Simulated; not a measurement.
**What other settings do to the phonons of Pd(100) slab, 5 layers**

Which inputs matter for the phonons of Pd(100) slab, 5 layers, and which break the run?

Calculated with an electronic-structure code; DFT PBEsol, scalar-relativistic, plane waves, PAW; PAW set soft_1.

**1. Set-up**

The cell holds 5 atoms: 5 Pd. Cell: a = 2.671 Å, b = 2.671 Å, c = 39.360 Å, α = 90.0°, β = 90.0°, γ = 90.0°. It derives from Pd. Vacuum lies along c.

As a file:

```cif
data_structure
_symmetry_space_group_name_H-M 'P 1'
_symmetry_Int_Tables_number 1
_cell_length_a 2.6711
_cell_length_b 2.6711
_cell_length_c 39.3600
_cell_angle_alpha 90.000
_cell_angle_beta 90.000
_cell_angle_gamma 90.000
_cell_volume 280.82
loop_
_atom_site_label
_atom_site_type_symbol
_atom_site_fract_x
_atom_site_fract_y
_atom_site_fract_z
_atom_site_occupancy
Pd1 Pd 0.00000 0.00000 0.16268 1
Pd2 Pd 0.50000 0.50000 0.21295 1
Pd3 Pd 0.00000 0.00000 0.26397 1
Pd4 Pd 0.50000 0.50000 0.31500 1
Pd5 Pd 0.00000 0.00000 0.36527 1
```

**2. Modes at Γ**

The cell comes from relaxations at this level that are not shown. The zone centre is the only wavevector solved here; it holds the modes that light can see, as far as symmetry allows. No field response is asked, since the mesh shows no gap.

The input, input.yaml:

```yaml
crystal:
  lattice:
    - [1.888726188, 1.888726188, 0.0]
    - [-1.888726188, 1.888726188, 0.0]
    - [0.0, 0.0, 39.35998088]
  atoms:
    - { symbol: Pd, position: [0.0, 0.0, 0.1626766328] }
    - { symbol: Pd, position: [0.5, 0.5, 0.2129516015] }
    - { symbol: Pd, position: [0.0, 0.0, 0.2639737055] }
    - { symbol: Pd, position: [0.5, 0.5, 0.3149958095] }
    - { symbol: Pd, position: [0.0, 0.0, 0.3652707781] }
  periodic: [true, true, false]
kpoints:
  mp_grid: { grid: [16, 16, 1] }
hamiltonian:
  xc: pbesol
  pseudopotentials: { kind: paw, paw: { folder: soft_1 }, xc_functional: pbe }
scf:
  occupations: { method: methfessel_paxton, width: 0.2 }
output:
  eigenvalues: true
phonons:
  method: dfpt
```

On the command line:

```bash
$ dft run input.yaml --threads 4 --pin off --max-ram 16384MiB --backend cpu --events-out ev --progress --plain --runs-dir out
```

Numbers of over 12 decimals in the logs are rounded to 6 here.

Log:

```text
Warning: crystal.symmetry: narrowed to the stabiliser of the run's FFT grids — unitary ops 16 → 8. A phonons.method: dfpt run fills in the rows of the dynamical matrix that it does not solve by its symmetry operations, which is exact only for operations that map its FFT grids onto themselves: filled in by any other, the frequencies could depend on the order in which like atoms are typed, or, by more than the grids' own error, on where the crystal sits among the grids' points. Excluded: 8 operations. The run can therefore solve more perturbations, solve them on more k-points, or both, and cost more. [rest of the remark cut]
Engine: dft, aarch64-unknown-linux-gnu
Pseudopotentials: kind: paw
Pseudopotential: Pd, paw, valence charge 18, recommended cutoff 420 eV (normal), soft_1/Pd.paw
Functional definition: PBEsol
  exchange = pbesol_x
  correlation = pbesol_c
Crystal: 5 atoms, lattice volume = 280.817 Å³
Basis set: ecut = 420 eV, 5479 PW (Γ), exchange–correlation on 36×36×540 points (8 copies of the dense FFT grid, shifted against one another)
Bands: 54, of which v1, the nominal top of the filled ones, is band 45 counted from 1 (44 counted from 0)
Symmetry: 16 space group operations
k-points: 73 of 256 (irreducible under 2 space group operations, time reversal used)
Non-local potential: Pd, projectors of the file, l = 0: 2, l = 1: 2, l = 2: 2, l = 3: 1
PAW form: soft (Blöchl's): semilocal exchange-correlation on the pseudo side does not see the compensation charge
PAW frozen core: Pd, regenerated for the run's functional, and the local potential with it (the file was generated under x = pbe(κ = 0.804, μ = 0.219515), c = pbe(β = 0.066725))
PAW one-centre angular grid: Pd, 590 points (default); XC on 64 Gauss nodes
Initial density: superposition of atomic densities (neutral atoms: chi_scale 0, normalization atom)
Initial wavefunctions: pseudopotential atomic-orbital guess
Functional: x = pbesol(κ = 0.804, μ = 0.123457), c = pbesol(β = 0.046)
SCF iter   1: F=—  HF=-34537.448493 eV  |F-HF|=—  |Δ(HF+E_count)|=         —  Δρ=8.91e-2  dr2=2.99e1  ethr=3.10e-3  ⟨swp⟩=19.9  Hψ=29889  notcnv=0  defer=1
preconditioner: auto → LDOS  [metal: Δε(μ)=0.006 eV  Ē_g=6.488 eV  σ=0.200 eV  W_gap=0.03  n_scr=28 (ndim 8)  ℏωp=15.7 eV  f_vac=0.712  D(μ)=10.08/eV (n_scr^D=82)  β→1.0]
SCF iter   2: F=—  HF=-34540.356354 eV  |F-HF|=—  |Δ(HF+E_count)|=    2.91e0  S|Δr|=    0.00e0  Δρ=1.11e-1  dr2=3.00e1  ethr=3.10e-3  ⟨swp⟩=4.4  Hψ=12369  notcnv=0  defer=139
SCF iter   3: F=—  HF=-34531.917042 eV  |F-HF|=—  |Δ(HF+E_count)|=    8.44e0  S|Δr|=    0.00e0  Δρ=1.90e-2  dr2=1.29e0  ethr=3.10e-3  ⟨swp⟩=3.3  Hψ=10545  notcnv=0  defer=187
SCF iter   4: F=—  HF=-34531.791026 eV  |F-HF|=—  |Δ(HF+E_count)|=   1.26e-1  S|Δr|=    0.00e0  Δρ=3.69e-3  dr2=4.89e-1  ethr=1.44e-3  ⟨swp⟩=3.1  Hψ=8563  notcnv=0  defer=181
SCF iter   5: F=—  HF=-34531.773048 eV  |F-HF|=—  |Δ(HF+E_count)|=   1.80e-2  S|Δr|=    0.00e0  Δρ=2.26e-3  dr2=5.34e-2  ethr=5.43e-4  ⟨swp⟩=2.7  Hψ=6448  notcnv=0  defer=181
SCF iter   6: F=—  HF=-34531.771638 eV  |F-HF|=—  |Δ(HF+E_count)|=   1.41e-3  S|Δr|=    0.00e0  Δρ=7.65e-4  dr2=1.80e-3  ethr=5.93e-5  ⟨swp⟩=2.7  Hψ=6391  notcnv=0  defer=179
SCF iter   7: F=—  HF=-34531.771628 eV  |F-HF|=—  |Δ(HF+E_count)|=   1.03e-5  S|Δr|=    0.00e0  Δρ=2.44e-4  dr2=4.96e-4  ethr=2.00e-6  ⟨swp⟩=3.7  Hψ=9569  notcnv=0  defer=169
SCF iter   8: F=—  HF=-34531.771709 eV  |F-HF|=—  |Δ(HF+E_count)|=   8.07e-5  S|Δr|=    0.00e0  Δρ=8.07e-5  dr2=2.58e-5  ethr=5.51e-7  ⟨swp⟩=2.2  Hψ=5785  notcnv=0  defer=169
SCF iter   9: F=—  HF=-34531.771726 eV  |F-HF|=—  |Δ(HF+E_count)|=   1.74e-5  S|Δr|=    0.00e0  Δρ=3.54e-5  dr2=6.51e-6  ethr=2.87e-8  ⟨swp⟩=3.7  Hψ=8903  notcnv=0  defer=169
SCF iter  10: F=—  HF=-34531.771817 eV  |F-HF|=—  |Δ(HF+E_count)|=   9.13e-5  S|Δr|=    0.00e0  Δρ=1.05e-5  dr2=6.20e-7  ethr=7.24e-9  ⟨swp⟩=3.1  Hψ=7161  notcnv=0  defer=170
SCF iter  11: F=—  HF=-34531.771817 eV  |F-HF|=—  |Δ(HF+E_count)|=   2.88e-8  S|Δr|=    0.00e0  Δρ=3.19e-6  dr2=8.78e-8  ethr=6.89e-10  ⟨swp⟩=2.5  Hψ=7073  notcnv=0  defer=170
SCF iter  12: F=—  HF=-34531.771817 eV  |F-HF|=—  |Δ(HF+E_count)|=   3.03e-8  S|Δr|=    0.00e0  Δρ=1.99e-6  dr2=2.58e-8  ethr=9.76e-11  ⟨swp⟩=2.8  Hψ=7344  notcnv=0  defer=170
SCF iter  13: F=—  HF=-34531.771817 eV  |F-HF|=—  |Δ(HF+E_count)|=   1.94e-8  S|Δr|=    0.00e0  Δρ=1.23e-6  dr2=8.38e-9  ethr=2.87e-11  ⟨swp⟩=2.4  Hψ=5728  notcnv=0  defer=170
SCF iter  14: F=—  HF=-34531.771817 eV  |F-HF|=—  |Δ(HF+E_count)|=   4.47e-9  S|Δr|=    0.00e0  Δρ=5.04e-7  dr2=1.74e-9  ethr=9.31e-12  ⟨swp⟩=2.7  Hψ=6493  notcnv=0  defer=170
SCF iter  15: F=—  HF=-34531.771817 eV  |F-HF|=—  |Δ(HF+E_count)|=   2.38e-9  S|Δr|=    0.00e0  Δρ=1.16e-7  dr2=9.55e-11  ethr=1.93e-12  ⟨swp⟩=3.0  Hψ=6984  notcnv=0  defer=170
SCF iter  16: F=—  HF=-34531.771817 eV  |F-HF|=—  |Δ(HF+E_count)|=  3.64e-11  S|Δr|=    0.00e0  Δρ=5.54e-8  dr2=1.22e-11  ethr=1.00e-12  ⟨swp⟩=1.7  Hψ=4802  notcnv=0  defer=170
SCF iter  17: F=-34531.771817 eV  HF=-34531.771817 eV  |F-HF|=4.07e-10  |Δ(HF+E_count)|=  3.35e-10  S|Δr|=    0.00e0  Δρ=2.79e-8  dr2=4.48e-12  ethr=1.00e-12  ⟨swp⟩=29.8  Hψ=34149  notcnv=0
SCF 1 converged in 17 iterations: F = -34531.771817 eV  dr2 = 4.48e-12
  greatest PAW one-centre occupation: 0.999 electrons in one spin orbital (limit 2), on the Pd atom at site 4 (counted from 0), in its partial waves of l = 0
DFPT response loops at Γ: preconditioner auto → none (partly filled bands, converged f_vac=0.707); β = 0.50; Broyden in place of MSR1
SCF converged after 17 iterations
Stability not checked: this state was not tested for a lower state beside it, because cold or Methfessel-Paxton smearing, or corrected tetrahedra, fill the levels in a way that the test cannot read (fill_not_monotonic; see scf.lower_state_search)
Free energy (F): -34531.771817 eV
Harris-Foulkes:  -34531.771817 eV  (|F-HF|=4.07e-10)
Internal energy: -34531.751042 eV  (E = F + TS)
E sigma→0 (E₀):  -34531.766624 eV
Entropy (-TS):   -0.020775 eV (-4.155 meV/atom)
Fermi energy:    -5.268421 eV
--- Per-component energies (eV) ---
  E_band       = -2930.728597
  E_kinetic    = 2243.764976
  E_local      = -682533.377810  (includes V_loc(G=0)·N_el)
  E_nonlocal   = 1864.242299
  E_hartree    = 339250.718091
  E_xc         = -687.453686
  E_vxc        = -872.374509  (∫ρ·V_xc dr)
  E_paw        = -18726.747440  (= ΣΔE_a)
  E_vpaw       = -2134.419855  (= ΣTr[D̂ρ^β])
  E_aug_tail   = 0.001102  (compensation charges beyond the density's cutoff)
  E_ewald      = 324055.588799
  E_core_change = 1.512626  (= ΣΔE_core)
  E_smearing   = -0.020775  (= −TS)
  E_closure    = 0.000000  (closes the sum)
  Σ components = -34531.771817   (vs F -34531.771817, Δ=0.00e0)
--- Band table (eV; the first three rows and the last of 73) ---
  k-point 0: bands = [... 41 lower, -5.8879, -5.5938, -5.5426, -5.5426, -5.2542, -5.1946, -5.0870, -5.0870, ... 5 higher]
  k-point 1: bands = [... 41 lower, -5.7879, -5.7498, -5.7403, -5.4078, -5.3350, -5.2508, -5.2285, -5.0648, ... 5 higher]
  k-point 2: bands = [... 41 lower, -6.0305, -5.9652, -5.8815, -5.4664, -5.4478, -5.2714, -5.0682, -4.8636, ... 5 higher]
  k-point 72: bands = [... 41 lower, -4.7004, -4.6998, -4.3785, -4.3785, -0.7982, -0.7982, 1.0453, 1.0453, ... 5 higher]
  ° read free of the cell's end (the report's vacuum.weakly_bound_levels)
--- Phonons (Γ-DFPT): 10 representative perturbations + reference, on 73 of 256 k-points (Σ response iterations 70) ---
  ASR residual: 2.762e-4 → 0.000e0 eV/Å²; symmetrization residual: 9.496e-5 eV/Å²
  The last average, over the group as it would stand without the narrowing to the FFT grids, took up to 2.168e-5 eV/Å² of the zone centre's force constants
  ASR residual per site (eV/Å²): 9.12e-5 9.54e-5 2.76e-4 1.42e-4 1.24e-4
  Γ frequencies (cm⁻¹): 0.00 0.00 0.00 40.51 40.51 74.41 85.43 85.43 124.88 124.88 141.88 147.79 147.79 190.42 219.01
  non-analytic LO–TO correction: not included (Born effective charges unavailable; polar crystals: no LO–TO splitting at Γ)
```

The job ended after 8.2 min (4 threads of Arm Neoverse V2, shared host; peak memory 2.8 GiB).

Numbers from this step:

* gap on the k-mesh: 0 eV
* sum-rule residual before enforcement: 2.76e-4 eV/Å²
* point group: 4/mmm
* area per atom: 1.427 Å²
* highest optical mode at the zone centre (no LO-TO term): 219.0 cm⁻¹
* lowest optical zone-centre mode: 40.51 cm⁻¹

Patterns of degenerate modes are one choice out of their space. Modes at Γ:

| mode | frequency (cm⁻¹) | symmetry |
| --- | --- | --- |
| 1 | 0.0 | acoustic |
| 2 | 0.0 | acoustic |
| 3 | 0.0 | acoustic |
| 4 | 40.5 | Eg |
| 5 | 40.5 | Eg |
| 6 | 74.4 | A1g |
| 7 | 85.4 | Eu |
| 8 | 85.4 | Eu |
| 9 | 124.9 | Eg |
| 10 | 124.9 | Eg |
| 11 | 141.9 | A2u |
| 12 | 147.8 | Eu |
| 13 | 147.8 | Eu |
| 14 | 190.4 | A1g |
| 15 | 219.0 | A2u |

Displacements in mode 4 (40.5 cm⁻¹), the largest set to 1:
```
Pd1  1.00  0.35  0.00
Pd2  0.64  0.22  0.00
Pd3  0.00  0.00  0.00
Pd4 -0.64 -0.22  0.00
Pd5 -1.00 -0.35  0.00
```

Displacements in mode 15 (219.0 cm⁻¹), the largest set to 1:
```
Pd1  0.00  0.00  0.34
Pd2  0.00  0.00 -0.84
Pd3  0.00  0.00  1.00
Pd4  0.00  0.00 -0.84
Pd5  0.00  0.00  0.34
```

Before it was imposed, the acoustic sum rule was missed by 2.8e-4 eV/Å². Small misses are needed for a sound result but don't prove that mesh and cutoff are converged. The lowest optical mode is real, 40.5 cm⁻¹.

**3. Test: a larger cell**

The change under test: a larger cell. A larger cell should soften most modes. Against the base run the input also has a 2×2×1 q mesh and a cap on SCF iterations.

input.yaml, as its differences from that of step 2:

```diff
@@ -2,5 +2,5 @@
   lattice:
-    - [1.888726188, 1.888726188, 0.0]
-    - [-1.888726188, 1.888726188, 0.0]
-    - [0.0, 0.0, 39.35998088]
+    - [2.0020497593, 2.0020497593, 0.0]
+    - [-2.0020497593, 2.0020497593, 0.0]
+    - [0.0, 0.0, 41.7215797328]
   atoms:
@@ -19,2 +19,3 @@
   occupations: { method: methfessel_paxton, width: 0.2 }
+  max_iter: 60
 output:
@@ -23 +24,6 @@
   method: dfpt
+  qmesh: [2, 2, 1]
+  temperatures: { t_max: 1000, t_step: 50 }
+  qpath:
+    path: [[0.0, 0.0, 0.0], [0.0, 0.5, 0.0], [0.5, 0.5, 0.0], [0.0, 0.0, 0.0]]
+    npoints: 10
```

Log:

```text
Warning: crystal.symmetry: narrowed to the stabiliser of the run's FFT grids — unitary ops 16 → 8. A phonons.method: dfpt run fills in the rows of the dynamical matrix that it does not solve by its symmetry operations, which is exact only for operations that map its FFT grids onto themselves: filled in by any other, the frequencies could depend on the order in which like atoms are typed, or, by more than the grids' own error, on where the crystal sits among the grids' points. Excluded: 8 operations. The run can therefore solve more perturbations, solve them on more k-points, or both, and cost more. [rest of the remark cut]
Engine: dft, aarch64-unknown-linux-gnu
Pseudopotentials: kind: paw
Pseudopotential: Pd, paw, valence charge 18, recommended cutoff 420 eV (normal), soft_1/Pd.paw
Functional definition: PBEsol
  exchange = pbesol_x
  correlation = pbesol_c
Crystal: 5 atoms, lattice volume = 334.457 Å³
Basis set: ecut = 420 eV, 6591 PW (Γ), exchange–correlation on 40×40×576 points (8 copies of the dense FFT grid, shifted against one another)
Bands: 54, of which v1, the nominal top of the filled ones, is band 45 counted from 1 (44 counted from 0)
Symmetry: 16 space group operations
k-points: 45 of 256 (irreducible under 8 space group operations)
Non-local potential: Pd, projectors of the file, l = 0: 2, l = 1: 2, l = 2: 2, l = 3: 1
PAW form: soft (Blöchl's): semilocal exchange-correlation on the pseudo side does not see the compensation charge
PAW frozen core: Pd, regenerated for the run's functional, and the local potential with it (the file was generated under x = pbe(κ = 0.804, μ = 0.219515), c = pbe(β = 0.066725))
PAW one-centre angular grid: Pd, 590 points (default); XC on 64 Gauss nodes
Initial density: superposition of atomic densities (neutral atoms: chi_scale 0, normalization atom)
Initial wavefunctions: pseudopotential atomic-orbital guess
Functional: x = pbesol(κ = 0.804, μ = 0.123457), c = pbesol(β = 0.046)
SCF iter   1: F=—  HF=-34536.712225 eV  |F-HF|=—  |Δ(HF+E_count)|=         —  Δρ=8.41e-2  dr2=3.17e1  ethr=3.10e-3  ⟨swp⟩=19.6  Hψ=18123  notcnv=0  defer=1
preconditioner: auto → LDOS  [metal: Δε(μ)=0.005 eV  Ē_g=5.529 eV  σ=0.200 eV  W_gap=0.02  n_scr=28 (ndim 8)  ℏωp=14.4 eV  f_vac=0.716  D(μ)=12.87/eV (n_scr^D=110)  β→1.0]
SCF iter   2: F=—  HF=-34536.927779 eV  |F-HF|=—  |Δ(HF+E_count)|=   2.16e-1  S|Δr|=    0.00e0  Δρ=9.02e-2  dr2=2.46e1  ethr=3.10e-3  ⟨swp⟩=4.1  Hψ=7129  notcnv=0  defer=78
SCF iter   3: F=—  HF=-34530.710212 eV  |F-HF|=—  |Δ(HF+E_count)|=    6.22e0  S|Δr|=    0.00e0  Δρ=9.64e-3  dr2=9.12e-1  ethr=3.10e-3  ⟨swp⟩=3.4  Hψ=6550  notcnv=0  defer=124
SCF iter   4: F=—  HF=-34530.725560 eV  |F-HF|=—  |Δ(HF+E_count)|=   1.53e-2  S|Δr|=    0.00e0  Δρ=3.57e-3  dr2=4.05e-1  ethr=1.01e-3  ⟨swp⟩=2.5  Hψ=3680  notcnv=0  defer=113
SCF iter   5: F=—  HF=-34530.713295 eV  |F-HF|=—  |Δ(HF+E_count)|=   1.23e-2  S|Δr|=    0.00e0  Δρ=1.75e-3  dr2=6.00e-2  ethr=4.50e-4  ⟨swp⟩=1.6  Hψ=2820  notcnv=0  defer=113
SCF iter   6: F=—  HF=-34530.715356 eV  |F-HF|=—  |Δ(HF+E_count)|=   2.06e-3  S|Δr|=    0.00e0  Δρ=9.09e-4  dr2=7.24e-3  ethr=6.67e-5  ⟨swp⟩=2.7  Hψ=3600  notcnv=0  defer=113
SCF iter   7: F=—  HF=-34530.714353 eV  |F-HF|=—  |Δ(HF+E_count)|=   1.00e-3  S|Δr|=    0.00e0  Δρ=2.04e-4  dr2=4.87e-4  ethr=8.04e-6  ⟨swp⟩=3.0  Hψ=4075  notcnv=0  defer=113
SCF iter   8: F=—  HF=-34530.714398 eV  |F-HF|=—  |Δ(HF+E_count)|=   4.50e-5  S|Δr|=    0.00e0  Δρ=1.50e-4  dr2=1.10e-4  ethr=5.41e-7  ⟨swp⟩=2.9  Hψ=4191  notcnv=0  defer=113
SCF iter   9: F=—  HF=-34530.714403 eV  |F-HF|=—  |Δ(HF+E_count)|=   5.44e-6  S|Δr|=    0.00e0  Δρ=1.01e-4  dr2=1.19e-4  ethr=1.23e-7  ⟨swp⟩=3.1  Hψ=4849  notcnv=0  defer=113
[...]
SCF iter  14: F=—  HF=-34530.714367 eV  |F-HF|=—  |Δ(HF+E_count)|=   3.71e-8  S|Δr|=    0.00e0  Δρ=1.09e-6  dr2=6.63e-9  ethr=5.04e-11  ⟨swp⟩=3.3  Hψ=5105  notcnv=0  defer=113
SCF iter  15: F=—  HF=-34530.714367 eV  |F-HF|=—  |Δ(HF+E_count)|=   4.31e-9  S|Δr|=    0.00e0  Δρ=2.61e-7  dr2=1.72e-9  ethr=7.37e-12  ⟨swp⟩=2.9  Hψ=4380  notcnv=0  defer=113
SCF iter  16: F=—  HF=-34530.714367 eV  |F-HF|=—  |Δ(HF+E_count)|=   1.22e-9  S|Δr|=    0.00e0  Δρ=2.22e-7  dr2=2.24e-10  ethr=1.91e-12  ⟨swp⟩=3.0  Hψ=4252  notcnv=0  defer=113
SCF iter  17: F=—  HF=-34530.714367 eV  |F-HF|=—  |Δ(HF+E_count)|=  2.69e-10  S|Δr|=    0.00e0  Δρ=8.53e-8  dr2=3.63e-11  ethr=1.00e-12  ⟨swp⟩=1.7  Hψ=2911  notcnv=0  defer=113
SCF iter  18: F=-34530.714367 eV  HF=-34530.714367 eV  |F-HF|=5.82e-11  |Δ(HF+E_count)|=  2.11e-10  S|Δr|=    0.00e0  Δρ=2.35e-8  dr2=1.77e-12  ethr=1.00e-12  ⟨swp⟩=26.6  Hψ=19864  notcnv=0
SCF 1 converged in 18 iterations: F = -34530.714367 eV  dr2 = 1.77e-12
[...]
phonons: the bands overlap, so this run is a metal and interpolates without the dipole-dipole term. If the crystal is really an insulator or semiconductor, its LO-TO splitting is missing
NSCF: frozen V_eff on 45 k-points
NSCF: frozen V_eff on 73 k-points
DFPT response loops at q = (0, 0, 0) (fractional): preconditioner auto → none (partly filled bands, converged f_vac=0.712); β = 0.50; Broyden in place of MSR1
NSCF: frozen V_eff on 260 k-points
DFPT response loops at q = (0, -0.5, 0) (fractional): mixed as the last ones told, above
```

Run time: 18 min. Hardware: 4 threads; peak memory 4.6 GiB.

The run was cut off at the time limit after its SCF cycle had converged; no result of it is taken.

The program's message: “Warning:”

The fault put into the input: a cell 6 % too long on each side.

(Part 1 of 2 ends here.)

[Logs are printed without paths, hosts, clocks, repeated set-up lines and the standing remarks that a program may print on its own settings, such as how far it seeks lower states.]

[Hosts, paths, dates, database ids (printed as entryN), source tags and the programs' standing remarks are cut or masked in the printed files.]
